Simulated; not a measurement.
# Band gap of HfS2/HfS2 (1T bilayer) from density functionals to GW

What gap does each level of theory give for HfS2/HfS2 (1T bilayer), and in what time?

Program: an electronic-structure code. Level of theory: density functionals, hybrids and G0W0, plane waves, PAW. Results are calculated unless marked as measured.

This is a report of a sequence of runs, with most program output left out.

### 1. The structure

The cell holds 6 atoms: 2 Hf and 4 S. Its edges and angles: a = 3.570 Å, b = 3.570 Å, c = 40.500 Å, α = 90.0°, β = 90.0°, γ = 120.0°. Regions: layer 1 (HfS2), 3 atoms (1 Hf and 2 S); layer 2 (HfS2), 3 atoms (1 Hf and 2 S). Vacuum lies along c.

The structure was relaxed with PBEsol-D3(BJ). In the band run's own cell and settings the largest force is 0.08 eV/Å. The runs that relaxed it are not among those shown. Spin-orbit coupling is left out unless a step names it. The Coulomb interaction is cut off across the vacuum.

The logs state that the PAW files were generated under PBE.

### 2. PBEsol on the 6×6×1 mesh

Levels along a band path and on the mesh show where this functional puts the band edges.

This step: DFT, PBEsol, plane waves, PAW; PAW set soft_1.

input.yaml

```yaml
crystal:
  lattice:
    - [3.5703808784, 0.0, 0.0]
    - [-1.7851904392, 3.0920405419, 0.0]
    - [0.0, 0.0, 40.5]
  atoms:
    - { symbol: Hf, position: [0.0, 0.0, 0.4290814333] }
    - { symbol: S, position: [0.3333333333, 0.6666666667, 0.4648810298] }
    - { symbol: S, position: [0.6666666667, 0.3333333333, 0.393216192] }
    - { symbol: Hf, position: [0.3333333333, 0.6666666667, 0.5709185667] }
    - { symbol: S, position: [0.6666666667, 0.3333333333, 0.606783808] }
    - { symbol: S, position: [0.0, 0.0, 0.5351189702] }
  periodic: [true, true, false]
kpoints:
  mp_grid: { grid: [6, 6, 1] }
  band_path:
    path:
      - [0, 0, 0]
      - [0.5, 0, 0]
      - [0.3333333333333, 0.3333333333333, 0]
      - [0, 0, 0]
    npoints: 10
hamiltonian:
  xc: pbesol
  pseudopotentials: { kind: paw, paw: { folder: soft_1 }, xc_functional: pbe }
scf:
  occupations: { method: fermi_dirac, width: 0.02 }
  n_extra_bands: 6
output:
  eigenvalues: true
  forces: true
  stress: true
  write_density: true
  write_potential: true
  elf: true
  volumetric_format: npy
```

Run with:

```console
$ dft run input.yaml --threads 8 --pin off --max-ram 17510MiB --backend cpu --events-out ev --progress --plain --runs-dir out
```

The job ended after 4.9 s (8 threads of Arm Neoverse V1, shared host; peak memory 1.2 GiB; 35 s of CPU time).

Numbers from this step:

```
filled bands                    : 38
gap                             : 0.7954 eV
valence top at                  : Γ
conduction bottom at            : M
least direct gap                : 1.845 eV
cell height                     : 40.5 Å
thickness between outer atoms   : 8.649 Å
ionisation potential (top face) : 6.201 eV
electron affinity (top face)    : 5.406 eV
```

Over mesh and path the gap is 0.795 eV, from k = Γ to k = (0.500, 0.000, 0.000). The least direct gap found is 1.845 eV, at k = (0.500, 0.000, 0.000). The program's warnings for this run: xc potential rough in thin density.

### 3. PBEsol+SOC on the 6×6×1 mesh

This run has two-component orbitals with spin-orbit coupling.

This step: DFT, PBEsol with spin-orbit coupling, plane waves, PAW; PAW set soft_1.

Changes to input.yaml since step 2:

```diff
@@ -16,14 +16,13 @@
   band_path:
-    path:
-      - [0, 0, 0]
-      - [0.5, 0, 0]
-      - [0.3333333333333, 0.3333333333333, 0]
-      - [0, 0, 0]
-    npoints: 10
+    path: [[0.0, 0.0, 0.0], [0.5, 0.0, 0.0], [0.3333333333, 0.3333333333, 0.0]]
+    npoints: 1
 hamiltonian:
   xc: pbesol
-  pseudopotentials: { kind: paw, paw: { folder: soft_1 }, xc_functional: pbe }
+  pseudopotentials: { kind: paw_fr, paw: { folder: soft_1 }, xc_functional: pbe }
 scf:
   occupations: { method: fermi_dirac, width: 0.02 }
-  n_extra_bands: 6
+  n_extra_bands: 12
+magnetization:
+  noncollinear: true
+  spin_orbit: true
 output:
@@ -32,5 +31 @@
   stress: true
-  write_density: true
-  write_potential: true
-  elf: true
-  volumetric_format: npy
```

The job ended after 21 s (8 threads; peak memory 3.2 GiB).

This step gave:

* gap: 0.7331 eV
* valence top at: Γ
* conduction bottom at: M
* least direct gap: 1.801 eV
* cell height: 40.5 Å
* thickness between outer atoms: 8.649 Å
* ionisation potential (top face): 6.132 eV
* electron affinity (top face): 5.399 eV

Over mesh and listed points the gap is 0.733 eV, from k = Γ to k = (0.500, 0.000, 0.000). The least direct gap found is 1.801 eV, at k = Γ. PBEsol+SOC against PBEsol: 0.733 − 0.795 = −0.062 eV, with the same mesh, set of files (read in its fully relativistic form for the spin-orbit run) and cutoff, and both edges at the same k points. The spin-orbit run sees mesh and listed points alone, so its gap is an upper bound: the coupling can move an edge off these points, and the change over the zone, its sign included where it is small, is not known.

### 4. HSE06 on the 6×6×1 mesh

HSE06 mixes in a quarter of exact exchange at short range.

This step: DFT, HSE06, plane waves, PAW; PAW set soft_1.

input.yaml, the sections that differ from step 3:

```yaml
hamiltonian:
  xc: hse06
  pseudopotentials: { kind: paw, paw: { folder: soft_1 } }
scf:
  occupations: { method: fixed }
  n_extra_bands: 6
output:
  eigenvalues: true
# crystal, kpoints: as in step 3
# magnetization: removed
```

Elapsed: 72 s, on 8 threads; peak memory 7.1 GiB; 8.5 min of CPU time.

Numbers from this step:

```
gap                             : 1.688 eV
valence top at                  : Γ
conduction bottom at            : M
least direct gap                : 2.876 eV
ionisation potential (top face) : 6.849 eV
electron affinity (top face)    : 5.161 eV
exact-exchange fraction         : 0.25
```

Over mesh and listed points the gap is 1.688 eV, from k = Γ to k = (0.500, 0.000, 0.000). The least direct gap found is 2.876 eV, at k = (0.500, 0.000, 0.000). HSE06 against PBEsol: 1.688 − 0.795 = +0.893 eV, with the same mesh, files and cutoff, and both edges at the same k points.

### 5. G0W0@PBEsol, 6×6×1 mesh, 659 empty bands, screening to 75 eV, PAW set soft_1 files

G0W0 replaces the xc potential by a self-energy built once from the orbitals of the start. Levels are corrected in the window of bands that the input names, at points of the mesh.

This step: G0W0 on PBEsol, plane waves, PAW; PAW set soft_1.

Changes to input.yaml since step 4:

```diff
@@ -15,12 +15,13 @@
   mp_grid: { grid: [6, 6, 1] }
-  band_path:
-    path: [[0.0, 0.0, 0.0], [0.5, 0.0, 0.0], [0.3333333333, 0.3333333333, 0.0]]
-    npoints: 1
 hamiltonian:
-  xc: hse06
-  pseudopotentials: { kind: paw, paw: { folder: soft_1 } }
+  xc: pbesol
+  pseudopotentials: { kind: paw, paw: { folder: soft_1 }, xc_functional: pbe }
 scf:
   occupations: { method: fixed }
-  n_extra_bands: 6
-output:
-  eigenvalues: true
+  convergence: { dr2_threshold: 1.0e-10 }
+gw:
+  n_empty_bands: 659
+  ecut_chi: 75.0
+  qp_bands: [v2, c2]
+  qp_kpoints: band_edges
+  screening: { model: contour_deformation }
```

Elapsed: 5.2 min, on 8 threads; peak memory 8.7 GiB; 39 min of CPU time.

Numbers from this step:

| Quantity | Value |
| --- | --- |
| bands summed | 697 |
| plane waves in the screening matrix | 711 |
| G0W0 gap over the corrected points | 1.781 eV |
| k of the valence top | 0, 0, 0 |
| k of the conduction bottom | 0, -0.5, 0 |
| starting gap on the mesh | 0.7954 eV |
| Z at the valence top | 0.7322 |
| Z at the conduction bottom | 0.7439 |
| least direct G0W0 gap over the corrected points | 2.911 eV |

Over 4 of 7 irreducible mesh points the G0W0 gap is 1.781 eV, from k = Γ to k = (0.000, -0.500, 0.000). The PBEsol gap of this run on the mesh is 0.795 eV. The two states that bound the G0W0 gap lie that far apart at the start, so the correction of the gap is 1.781 − 0.795 = +0.986 eV.

### 6. All levels together

Each gap is the least one over the points named; times are wall times on shared hosts, not benchmarks. A G0W0 time includes the run's own self-consistent start. Runs with listed points see these and the mesh alone, so an edge that moves elsewhere is missed. Rows marked * are further runs, not shown as steps, whose inputs differ from the G0W0 step on the same start in the columns given; solver thresholds can differ too. Symmetry makes (0.500, 0.000, 0.000) and (0.000, -0.500, 0.000) one point.

| level | mesh | files, cutoff | bands summed, screening | points | gap (eV) | valence top | conduction bottom | least direct gap (eV) | time |
| --- | --- | --- | --- | --- | --- | --- | --- | --- | --- |
| PBEsol | 6×6×1 | soft_1 PAW, 420 eV | - | mesh and path | 0.795 | Γ | (0.500, 0.000, 0.000) | 1.845 | 4.9 s |
| PBEsol+SOC | 6×6×1 | soft_1 PAW, 420 eV | - | mesh and listed points | 0.733 | Γ | (0.500, 0.000, 0.000) | 1.801 | 21 s |
| HSE06 | 6×6×1 | soft_1 PAW, 420 eV | - | mesh and listed points | 1.688 | Γ | (0.500, 0.000, 0.000) | 2.876 | 72 s |
| G0W0@PBEsol* | 6×6×1 | soft_1 PAW, 420 eV | 304, 41 eV | 4 of 7 irreducible mesh points | 1.697 | Γ | (0.000, -0.500, 0.000) | 2.858 | 62 s |
| G0W0@PBEsol | 6×6×1 | soft_1 PAW, 420 eV | 697, 75 eV | 4 of 7 irreducible mesh points | 1.781 | Γ | (0.000, -0.500, 0.000) | 2.911 | 5.2 min |

### 7. Outcome

```yaml
pbesol_over_mesh_and_path: 0.795 eV
pbesol_soc_over_mesh_and_listed_points: 0.733 eV
hse06_over_mesh_and_listed_points: 1.688 eV
g0w0_pbesol_697_bands_6x6x1_over_4_of_7_irreducible_mesh_points: 1.781 eV
known_limits: finite bands, screening cutoff and k mesh; no spin-orbit coupling in G0W0
```

In words: The rows run from 0.733 eV (PBEsol+SOC) to 1.781 eV (G0W0@PBEsol (697 bands, 6×6×1)). They differ in bands and screening cutoff of G0W0 and the points over which the gap was sought as well as in level, so only pairs that share these are like for like. PBEsol+SOC against PBEsol: 0.733 − 0.795 = −0.062 eV, with the same mesh, set of files (read in its fully relativistic form for the spin-orbit run) and cutoff, and both edges at the same k points. The spin-orbit run sees mesh and listed points alone, so its gap is an upper bound: the coupling can move an edge off these points, and the change over the zone, its sign included where it is small, is not known. HSE06 against PBEsol: 1.688 − 0.795 = +0.893 eV, with the same mesh, files and cutoff, and both edges at the same k points. G0W0@PBEsol (697 bands, 6×6×1) moves the gap of its own start on the mesh by 1.781 − 0.795 = +0.986 eV, between the same two levels. Both edges that PBEsol shows over mesh and path lie at k points where levels were corrected. Levels at other points were not corrected, so a lower G0W0 gap elsewhere in the zone is not ruled out. What spin-orbit coupling does to the G0W0 levels was not computed, so no sum with the G0W0 gap is formed. For G0W0@PBEsol: from 304 bands and 41 eV to 697 bands and 75 eV the gap moves by 1.781 − 1.697 = +0.084 eV; bands and screening cutoff rise together, so their parts are not told apart. Two runs can't test a law of convergence, so the limit is not known. The G0W0 runs are scalar-relativistic. No pair of G0W0 runs that differ in the mesh alone is shown (6×6×1 is a supercell whose nearest images lie 21 Å apart), so the error from the mesh is not known here. G0W0 is shown with one set of atomic data (soft_1 PAW), so the error from the files is not known here.

[Paths, hosts, dates, memory and timing lines, banners, echoed tables and standing remarks are left out of the program output.]

[Logs are printed without paths, hosts, clocks, repeated set-up lines and the standing remarks that a program may print on its own settings, such as how far it seeks lower states.]

[Runs of the session that timed out or met a known fault of the program may be left out.]

[Cells called generated may have been cut or substituted from an entry of the Crystallography Open Database or the Materials Project.]

[Hosts, paths, dates, database ids (printed as entryN), source tags and the programs' standing remarks are cut or masked in the printed files.]
